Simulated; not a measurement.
**Changing one interface of CoSi2/GaP/NiSi2**

Aim: how does a layer inserted at one face change the conductance of CoSi2/GaP/NiSi2? The lower electrode is CoSi2 fluorite(111) turned by 180 degrees (type B), the upper one NiSi2 fluorite(111); the barrier is GaP zinc blende(111) (whole bilayers). In the first transport cell, after relaxation, the nearest pair of electrode and barrier is Si–P at 2.30 Å, along the normal, at the lower face and Si–Ga at 2.47 Å, along the normal, at the upper one. Added layers are forced onto the same net, whatever their own spacing. All share a net of side 3.843 Å, which strains the lower electrode by +1.4 %, the upper one by +0.1 % and the barrier by -1.4 %, against typed lattice constants near PBE's. The first steps treat the bulk electrodes alone.

Main program and level: unnamed code; PBE DFT, plane waves, PAW files, in the first sound run; inputs show where later runs differ.

## 1. The starting structure

Symmetry: R-3m, No. 166, trigonal system. Conventional cell: a = 3.843 Å, b = 3.843 Å, c = 9.193 Å, α = 90.00°, β = 90.00°, γ = 120.00°. Si has 4 Co at 2.30 to 2.35 Å nearest. Nearest to Co lie 8 Si at 2.30 to 2.35 Å. Farther neighbours are not listed.

## 2. The strained electrode

The electrode is held to the junction's net and relaxed along the normal; its spacing is used for the ideal lead layers.

The input, input.yaml:

```yaml
crystal:
  lattice:
    - [3.843, 0.0, 0.0]
    - [-1.9215, 3.3281356267, 0.0]
    - [0.0, 0.0, 9.1930746015]
  atoms:
    - { symbol: Si, position: [0.0, 0.0, 0.0] }
    - { symbol: Co, position: [0.6666666667, 0.3333333333, 0.0833333333] }
    - { symbol: Si, position: [0.3333333333, 0.6666666667, 0.1666666667] }
    - { symbol: Si, position: [0.6666666667, 0.3333333333, 0.3333333333] }
    - { symbol: Co, position: [0.3333333333, 0.6666666667, 0.4166666667] }
    - { symbol: Si, position: [0.0, 0.0, 0.5] }
    - { symbol: Si, position: [0.3333333333, 0.6666666667, 0.6666666667] }
    - { symbol: Co, position: [0.0, 0.0, 0.75] }
    - { symbol: Si, position: [0.6666666667, 0.3333333333, 0.8333333333] }
kpoints:
  mp_grid: { grid: [12, 12, 3] }
scf:
  occupations: { method: fermi_dirac, width: 0.1 }
  max_iter: 150
hamiltonian:
  xc: pbe
relax:
  f_tol: 0.01
  max_steps: 40
  cell: { fix: [a, b, angles] }
```

Run with:

```sh
dft run input.yaml --threads 8 --pin off --max-ram 24576MiB --backend cpu --events-out ev --progress --plain --runs-dir out
```

Numbers of over 12 decimals in the logs are rounded to 6 here.

What it wrote:

```text
Engine: dft, aarch64-unknown-linux-gnu
Pseudopotentials: kind: paw
Pseudopotential: Si, paw, valence charge 4, recommended cutoff 420 eV (normal), Si.paw
Pseudopotential: Co, paw, valence charge 17, recommended cutoff 420 eV (normal), Co.paw
Functional definition: PBE
  parameter kappa = 0.804
  parameter beta = 0.066725
  exchange = pbe_x(kappa = kappa, mu = beta*pi^2/3)
  correlation = pbe_c(beta = beta)
Crystal: 9 atoms, lattice volume = 117.580 Å³
Basis set: ecut = 420 eV, 2275 PW (Γ), exchange–correlation on 54×54×128 points (8 copies of the dense FFT grid, shifted against one another)
Bands: 47, of which v1, the nominal top of the filled ones, is band 38 counted from 1 (37 counted from 0)
Symmetry: 36 space group operations
Space group: R-3m (ITA 166), of the structure as read, at distance tolerance 4.9e-5 Å
k-points: 50 of 432
Non-local potential: Si, projectors of the file, l = 0: 2, l = 1: 2, l = 2: 2
Non-local potential: Co, projectors of the file, l = 0: 3, l = 1: 2, l = 2: 3, l = 3: 1
PAW form: soft (Blöchl's): semilocal exchange-correlation on the pseudo side does not see the compensation charge
PAW one-centre angular grid: Si, 110 points (default); XC on 64 Gauss nodes
PAW one-centre angular grid: Co, 590 points (default); XC on 64 Gauss nodes
Initial density: superposition of atomic densities (neutral atoms: chi_scale 0, normalization atom), corrected by the library's trained network
Initial wavefunctions: pseudopotential atomic-orbital guess
Functional: x = pbe(κ = 0.804, μ = 0.219515), c = pbe(β = 0.066725)
SCF iter   1: F=—  HF=-19197.540344 eV  |F-HF|=—  |Δ(HF+E_count)|=         —  Δρ=4.32e-3  dr2=2.34e-2  ethr=1.77e-3  ⟨swp⟩=7.4  Hψ=9951  notcnv=0  defer=9
preconditioner: auto → Kerker (q_TF=auto, 2.531 Å⁻¹)  [metal: Δε(μ)=0.016 eV  Ē_g=7.048 eV  σ=0.100 eV  W_gap=0.04  n_scr=36 (ndim 8)  ℏωp=24.5 eV  f_vac=0.003  D(μ)=2.94/eV (n_scr^D=24)]
SCF iter   2: F=—  HF=-19197.540472 eV  |F-HF|=—  |Δ(HF+E_count)|=   1.28e-4  Δρ=3.41e-3  dr2=1.57e-2  ethr=3.12e-5  ⟨swp⟩=1.9  Hψ=3481  notcnv=0  defer=11
SCF iter   3: F=—  HF=-19197.542104 eV  |F-HF|=—  |Δ(HF+E_count)|=   1.63e-3  Δρ=5.29e-3  dr2=2.15e-2  ethr=2.09e-5  ⟨swp⟩=2.0  Hψ=3293  notcnv=0  defer=15
SCF iter   4: F=—  HF=-19197.540645 eV  |F-HF|=—  |Δ(HF+E_count)|=   1.46e-3  Δρ=2.79e-3  dr2=6.17e-3  ethr=2.09e-5  ⟨swp⟩=1.0  Hψ=2300  notcnv=0  defer=14
SCF iter   5: F=—  HF=-19197.540238 eV  |F-HF|=—  |Δ(HF+E_count)|=   4.07e-4  Δρ=1.05e-3  dr2=9.01e-4  ethr=8.23e-6  ⟨swp⟩=1.0  Hψ=2300  notcnv=0  defer=11
SCF iter   6: F=—  HF=-19197.540179 eV  |F-HF|=—  |Δ(HF+E_count)|=   5.93e-5  Δρ=1.42e-4  dr2=1.89e-5  ethr=1.20e-6  ⟨swp⟩=2.0  Hψ=2702  notcnv=0  defer=11
SCF iter   7: F=—  HF=-19197.540145 eV  |F-HF|=—  |Δ(HF+E_count)|=   3.41e-5  Δρ=3.83e-5  dr2=1.36e-6  ethr=2.52e-8  ⟨swp⟩=2.2  Hψ=3414  notcnv=0  defer=11
SCF iter   8: F=—  HF=-19197.540145 eV  |F-HF|=—  |Δ(HF+E_count)|=   4.47e-8  Δρ=1.12e-5  dr2=1.01e-7  ethr=1.33e-10  ⟨swp⟩=3.5  Hψ=9749  notcnv=0
SCF iter   9: F=-19197.540145 eV  HF=-19197.540145 eV  |F-HF|=2.19e-8  |Δ(HF+E_count)|=   6.96e-9  Δρ=5.52e-6  dr2=2.52e-8  ethr=1.33e-10  ⟨swp⟩=3.4  Hψ=6365  notcnv=0
SCF 1 converged in 9 iterations: F = -19197.540145 eV  dr2 = 2.52e-8
  greatest PAW one-centre occupation: 1.000 electrons in one spin orbital (limit 2), on the Co atom at site 7 (counted from 0), in its partial waves of l = 0
relax step   1: F+E_penalty+E_count = -19197.54014467 eV  Δ(F+E_penalty+E_count) = +0.000e0 eV  max|allowed force component| = 2.404e-1 eV/Å  Δτ_max = 0.0000 Å  P = -2.929 GPa  Ω = 117.580 Å³  fix = [a, b, alpha, beta, gamma]  reactions: a -5.256, b -5.256 GPa  (9 SCF iters, dr2 threshold 1.00e-7 eV, accepted)
Crystal: 9 atoms, lattice volume = 117.593 Å³
Initial density: handed on by an earlier stage of this run
Initial wavefunctions: those handed on with the density
iter 1 solved again at ethr=7.03e-7 eV; its pass at ethr=3.10e-3 eV (dr2=5.27e-4 eV) is discarded
SCF iter   1: F=—  HF=-19197.549633 eV  |F-HF|=—  |Δ(HF+E_count)|=         —  Δρ=6.68e-4  dr2=5.98e-4  ethr=7.03e-7  ⟨swp⟩=2.4  Hψ=9895  notcnv=0
preconditioner: auto → Kerker (q_TF=auto, 2.531 Å⁻¹)  [metal: Δε(μ)=0.027 eV  Ē_g=7.050 eV  σ=0.100 eV  W_gap=0.07  n_scr=36 (ndim 8)  ℏωp=24.5 eV  f_vac=0.000  D(μ)=2.90/eV (n_scr^D=24)]
SCF iter   2: F=—  HF=-19197.549477 eV  |F-HF|=—  |Δ(HF+E_count)|=   1.56e-4  Δρ=3.99e-4  dr2=2.24e-4  ethr=7.03e-7  ⟨swp⟩=1.0  Hψ=2350  notcnv=0
SCF iter   3: F=—  HF=-19197.549409 eV  |F-HF|=—  |Δ(HF+E_count)|=   6.83e-5  Δρ=5.42e-5  dr2=2.80e-6  ethr=2.99e-7  ⟨swp⟩=2.0  Hψ=3484  notcnv=0
iter 4 did not close the SCF: its close was put off for the readings that it lacked (scf_convergence_deferred on its scf_iter line)
SCF iter   4: F=-19197.549408 eV  HF=-19197.549408 eV  |F-HF|=9.75e-8  |Δ(HF+E_count)|=   6.20e-7  Δρ=1.86e-5  dr2=2.37e-7  ethr=3.74e-9  ⟨swp⟩=2.0  Hψ=3528  notcnv=0
iter 5 did not close the SCF: its close was put off for the readings that it lacked (scf_convergence_deferred on its scf_iter line)
SCF iter   5: F=-19197.549408 eV  HF=-19197.549408 eV  |F-HF|=3.29e-9  |Δ(HF+E_count)|=  2.55e-11  Δρ=4.39e-6  dr2=9.01e-9  ethr=3.17e-10  ⟨swp⟩=2.2  Hψ=3236  notcnv=0
SCF iter   6: F=-19197.549408 eV  HF=-19197.549408 eV  |F-HF|=9.46e-11  |Δ(HF+E_count)|=   1.18e-9  Δρ=1.01e-6  dr2=9.16e-10  ethr=1.20e-11  ⟨swp⟩=1.1  Hψ=6298  notcnv=0
SCF 2 converged in 6 iterations: F = -19197.549408 eV  dr2 = 9.16e-10
relax step   2: F+E_penalty+E_count = -19197.54940793 eV  Δ(F+E_penalty+E_count) = -9.263e-3 eV  max|allowed force component| = 1.486e-1 eV/Å  Δτ_max = 0.0078 Å  P = -2.997 GPa  Ω = 117.593 Å³  energy of the carried Pulay correction = -5.661e-6 eV  fix = [a, b, alpha, beta, gamma]  reactions: a -4.995, b -4.995 GPa  (6 SCF iters, dr2 threshold 9.00e-7 eV, accepted)
Crystal: 9 atoms, lattice volume = 117.521 Å³
iter 1 solved again at ethr=1.75e-6 eV; its pass at ethr=3.10e-3 eV (dr2=1.31e-3 eV) is discarded
SCF iter   1: F=—  HF=-19197.555697 eV  |F-HF|=—  |Δ(HF+E_count)|=         —  Δρ=1.10e-3  dr2=1.48e-3  ethr=1.75e-6  ⟨swp⟩=2.5  Hψ=10091  notcnv=0
preconditioner: auto → Kerker (q_TF=auto, 2.532 Å⁻¹)  [metal: Δε(μ)=0.023 eV  Ē_g=7.055 eV  σ=0.100 eV  W_gap=0.06  n_scr=36 (ndim 8)  ℏωp=24.5 eV  f_vac=0.000  D(μ)=2.88/eV (n_scr^D=24)]
SCF iter   2: F=—  HF=-19197.555427 eV  |F-HF|=—  |Δ(HF+E_count)|=   2.70e-4  Δρ=6.54e-4  dr2=5.59e-4  ethr=1.75e-6  ⟨swp⟩=1.0  Hψ=2350  notcnv=0
SCF iter   3: F=—  HF=-19197.555229 eV  |F-HF|=—  |Δ(HF+E_count)|=   1.98e-4  Δρ=8.52e-5  dr2=6.74e-6  ethr=7.45e-7  ⟨swp⟩=2.0  Hψ=3498  notcnv=0
iter 4 did not close the SCF: its close was put off for the readings that it lacked (scf_convergence_deferred on its scf_iter line)
SCF iter   4: F=-19197.555228 eV  HF=-19197.555228 eV  |F-HF|=2.76e-7  |Δ(HF+E_count)|=   1.49e-6  Δρ=2.78e-5  dr2=5.76e-7  ethr=8.99e-9  ⟨swp⟩=2.0  Hψ=3589  notcnv=0
iter 5 did not close the SCF: its close was put off for the readings that it lacked (scf_convergence_deferred on its scf_iter line)
SCF iter   5: F=-19197.555228 eV  HF=-19197.555228 eV  |F-HF|=8.75e-9  |Δ(HF+E_count)|=   1.01e-8  Δρ=7.93e-6  dr2=3.85e-8  ethr=7.68e-10  ⟨swp⟩=2.3  Hψ=3256  notcnv=0
SCF iter   6: F=-19197.555228 eV  HF=-19197.555228 eV  |F-HF|=1.64e-9  |Δ(HF+E_count)|=   1.52e-9  Δρ=1.89e-6  dr2=5.12e-9  ethr=5.13e-11  ⟨swp⟩=2.0  Hψ=6970  notcnv=0
SCF 3 converged in 6 iterations: F = -19197.555228 eV  dr2 = 5.12e-9
relax step   3: F+E_penalty+E_count = -19197.55522787 eV  Δ(F+E_penalty+E_count) = -5.820e-3 eV  max|allowed force component| = 1.569e-3 eV/Å  Δτ_max = 0.0134 Å  P = -2.934 GPa  Ω = 117.521 Å³  energy of the carried Pulay correction = +2.516e-5 eV  fix = [a, b, alpha, beta, gamma]  reactions: a -4.474, b -4.474 GPa  (6 SCF iters, dr2 threshold 9.00e-7 eV, accepted)
[...]
relax step   4: F+E_penalty+E_count = -19197.55521553 eV  Δ(F+E_penalty+E_count) = +1.234e-5 eV  max|allowed force component| = 1.238e-4 eV/Å  Δτ_max = 0.0004 Å  P = -3.034 GPa  Ω = 117.591 Å³  energy of the carried Pulay correction = -4.933e-6 eV  fix = [a, b, alpha, beta, gamma]  reactions: a -4.523, b -4.523 GPa  (6 SCF iters, dr2 threshold 5.24e-8 eV, accepted)
[...]
relax step   5: F+E_penalty+E_count = -19197.55522848 eV  Δ(F+E_penalty+E_count) = -1.295e-5 eV  max|allowed force component| = 1.699e-4 eV/Å  Δτ_max = 0.0002 Å  P = -3.003 GPa  Ω = 117.569 Å³  energy of the carried Pulay correction = +4.469e-6 eV  fix = [a, b, alpha, beta, gamma]  reactions: a -4.506, b -4.506 GPa  (6 SCF iters, dr2 threshold 7.97e-9 eV, accepted)
Initial wavefunctions: pseudopotential atomic-orbital guess (no wavefunctions were taken with the density)
iter 1 solved again at ethr=4.45e-6 eV; its pass at ethr=3.10e-3 eV (dr2=3.33e-3 eV) is discarded
SCF iter   1: F=—  HF=-19197.555271 eV  |F-HF|=—  |Δ(HF+E_count)|=         —  Δρ=2.32e-6  dr2=2.14e-9  ethr=4.45e-6  ⟨swp⟩=2.9  Hψ=14819  notcnv=0
eigensolver tolerance schedule: the retry pair's looser diagonalisation over-reported the residual by 1558112.07 of it (diagonalisation noise at an unbounded share of the residual, at the tolerance the schedule requests for it); recorded, not acted on — ethr = c·dr2/N_el stays at c = 1.0e-1
SCF iter   2: F=—  HF=-19197.555223 eV  |F-HF|=—  |Δ(HF+E_count)|=   4.72e-5  Δρ=7.96e-7  dr2=3.24e-10  ethr=2.85e-12  ⟨swp⟩=4.1  Hψ=7136  notcnv=0
SCF iter   3: F=—  HF=-19197.555223 eV  |F-HF|=—  |Δ(HF+E_count)|=    0.00e0  Δρ=4.62e-7  dr2=1.56e-10  ethr=1.00e-12  ⟨swp⟩=1.0  Hψ=2350  notcnv=0
iter 4 did not close the SCF: its close was put off for the readings that it lacked (scf_convergence_deferred on its scf_iter line)
SCF iter   4: F=-19197.555223 eV  HF=-19197.555223 eV  |F-HF|=1.09e-11  |Δ(HF+E_count)|=  2.18e-11  Δρ=1.56e-7  dr2=3.45e-11  ethr=1.00e-12  ⟨swp⟩=1.0  Hψ=2350  notcnv=0
iter 5 did not close the SCF: its close was put off for the readings that it lacked (scf_convergence_deferred on its scf_iter line)
SCF iter   5: F=-19197.555223 eV  HF=-19197.555223 eV  |F-HF|=7.28e-12  |Δ(HF+E_count)|=  1.09e-11  Δρ=3.90e-8  dr2=2.58e-12  ethr=1.00e-12  ⟨swp⟩=1.0  Hψ=2350  notcnv=0
iter 6 did not close the SCF: its close was put off for the readings that it lacked (scf_convergence_deferred on its scf_iter line)
SCF iter   6: F=-19197.555223 eV  HF=-19197.555223 eV  |F-HF|=3.64e-12  |Δ(HF+E_count)|=    0.00e0  Δρ=1.80e-8  dr2=2.42e-13  ethr=1.00e-12  ⟨swp⟩=1.0  Hψ=2350  notcnv=0
iter 7 did not close the SCF: its close was put off for the readings that it lacked (scf_convergence_deferred on its scf_iter line)
SCF iter   7: F=-19197.555223 eV  HF=-19197.555223 eV  |F-HF|=3.64e-12  |Δ(HF+E_count)|=  3.64e-12  Δρ=2.72e-9  dr2=3.72e-15  ethr=1.00e-12  ⟨swp⟩=1.0  Hψ=2350  notcnv=0
SCF iter   8: F=-19197.555223 eV  HF=-19197.555223 eV  |F-HF|=3.64e-12  |Δ(HF+E_count)|=  3.64e-12  Δρ=4.09e-9  dr2=8.52e-15  ethr=1.00e-12  ⟨swp⟩=1.0  Hψ=4900  notcnv=0
SCF 6 converged in 8 iterations: F = -19197.555223 eV  dr2 = 8.52e-15
relax step   6: F+E_penalty+E_count = -19197.55522344 eV  Δ(F+E_penalty+E_count) = +5.037e-6 eV  max|allowed force component| = 1.699e-4 eV/Å  Δτ_max = 0.0000 Å  P = -3.003 GPa  Ω = 117.569 Å³  fix = [a, b, alpha, beta, gamma]  reactions: a -4.506, b -4.506 GPa  stress off target by 2.60e-3 GPa on what of the cell is left free  SCF on the basis re-selected at this cell (its energy is not comparable with the rows above)  (8 SCF iters)
basis re-selected at this cell: Δ(F+E_penalty+E_count) = +5.037e-6 eV, ΔP = -0.000 GPa vs the last step (what re-selecting the basis moved, of the pressure what is left beyond the Pulay correction that the steps carried, after the strain that the cell walked since its last selection, with what the two solves' SCF thresholds leave and, on support functions, any second-order correction that the steps lacked; it is no m [...]
SCF converged after 8 iterations
Free energy (F): -19197.555223 eV
Harris-Foulkes:  -19197.555223 eV  (|F-HF|=3.64e-12)
Internal energy: -19197.455423 eV  (E = F + TS)
E sigma→0 (E₀):  -19197.505323 eV
Entropy (-TS):   -0.099800 eV (-11.089 meV/atom)
Fermi energy:    12.554056 eV
--- Per-component energies (eV) ---
  E_band       = -872.455787
  E_kinetic    = 1637.576476
  E_local      = -12356.596709  (includes V_loc(G=0)·N_el)
  E_nonlocal   = 1503.173111
  E_hartree    = 5371.725716
  E_xc         = -820.427895
  E_vxc        = -913.266772  (∫ρ·V_xc dr)
  E_paw        = -7623.640966  (= ΣΔE_a)
  E_vpaw       = -1486.793628  (= ΣTr[D̂ρ^β])
  E_aug_tail   = 0.000309  (compensation charges beyond the density's cutoff)
  E_ewald      = -6909.265465
  E_smearing   = -0.099800  (= −TS)
  E_closure    = -0.000000  (closes the sum)
  Σ components = -19197.555223   (vs F -19197.555223, Δ=0.00e0)
--- Forces (eV/Å), atoms counted from 1 ---
  atom   1  Si     0.00000000    -0.00000000    -0.00016990
  atom   2  Co    -0.00000000     0.00000000    -0.00000000
  atom   3  Si    -0.00000000     0.00000000     0.00016990
  atom   4  Si     0.00000000    -0.00000000    -0.00016990
  atom   5  Co     0.00000000     0.00000000     0.00000000
  atom   6  Si    -0.00000000     0.00000000     0.00016990
  atom   7  Si     0.00000000    -0.00000000    -0.00016990
  atom   8  Co     0.00000000    -0.00000000     0.00000000
  atom   9  Si    -0.00000000     0.00000000     0.00016990
  max |Σ_I F_I| component: 1.23e-17 eV/Å
--- Stress (GPa, compression-positive) ---
       -4.506404      -0.000000      -0.000000
        0.000000      -4.506404      -0.000000
       -0.000000      -0.000000       0.002596
  P = ⅓ Tr σ = -3.0034 GPa (-30.034 kbar)
--- Relaxed structure (5 steps of the walk, 5 accepted, 1 SCFs on fresh bases) ---
  F+E_penalty+E_count = -19197.55522344 eV   max|allowed force component| = 1.699e-4 eV/Å   (the final SCF, on the basis selected at the relaxed cell)
  cell:  # Å, volume = 117.5693 Å³
    - [3.843000, 0, 0]
    - [-1.921500, 3.328136, 0]
    - [0, 0, 9.192261]
  atoms:
    - { symbol: Si, position: [7.039201395850231e-19, 0, 0.00229537] }
    - { symbol: Co, position: [0.666667, 0.333333, 0.083333] }
    - { symbol: Si, position: [0.333333, 0.666667, 0.164371] }
    - { symbol: Si, position: [0.666667, 0.333333, 0.335629] }
    - { symbol: Co, position: [0.333333, 0.666667, 0.416667] }
    - { symbol: Si, position: [-7.039201395850234e-19, 0, 0.497705] }
    - { symbol: Si, position: [0.333333, 0.666667, 0.668962] }
    - { symbol: Co, position: [0, 0, 0.75] }
    - { symbol: Si, position: [0.666667, 0.333333, 0.831038] }
```

Elapsed: 12 s, on 8 threads of Arm Neoverse V2, shared host; peak memory 0.72 GiB.

This run has no spin polarisation, although Co can carry a moment.

The steps of the relaxation:

```
step  energy less that of the first step (eV)  largest force component (eV/Å)  pressure (GPa)  volume (Å³)
   1                                   0.0000                          0.2404           -2.93       117.58
   2                                  -0.0093                          0.1486           -3.00       117.59
   3                                  -0.0151                          0.0016           -2.93       117.52
   4                                  -0.0151                          0.0001           -3.03       117.59
   5                                  -0.0151                          0.0002           -3.00       117.57
  6*                                  -0.0151                          0.0002           -3.00       117.57
```

Relaxation steps marked * repeat the geometry before them on a plane-wave basis chosen anew for their cell, so energy and pressure can jump there.

Forces are held to the 36 operations that the run works with; a distortion that breaks them can't arise in this run.

| conventional cell, symmetrised | before | after | change |
| --- | --- | --- | --- |
| a (Å) | 3.843 | 3.843 | -0.0 % |
| b (Å) | 3.843 | 3.843 | -0.0 % |
| c (Å) | 9.193 | 9.192 | -0.0 % |
| volume (Å³/atom) | 13.06 | 13.06 | -0.0 % |

The atoms that moved most (Å, as changes of fractional coordinates times the final cell):

| atom | dx | dy | dz | length |
| --- | --- | --- | --- | --- |
| Si7 | 0.000 | 0.000 | 0.021 | 0.021 |
| Si4 | 0.000 | 0.000 | 0.021 | 0.021 |
| Si6 | 0.000 | 0.000 | -0.021 | 0.021 |
| Si1 | 0.000 | 0.000 | 0.021 | 0.021 |
| Si3 | 0.000 | 0.000 | -0.021 | 0.021 |
| Si9 | 0.000 | 0.000 | -0.021 | 0.021 |

This step gave:

* free energy: -19197.5552 eV
* Fermi energy: 12.55 eV
* pressure: -3.003 GPa

The relaxation ends with a largest force component of 1.7e-4 eV/Å.

(Part 1 of 7 ends here.)

[Logs are printed without paths, hosts, clocks, repeated set-up lines and the standing remarks that a program may print on its own settings, such as how far it seeks lower states.]

[Hosts, paths, dates, database ids (printed as entryN), source tags and the programs' standing remarks are cut or masked in the printed files.]
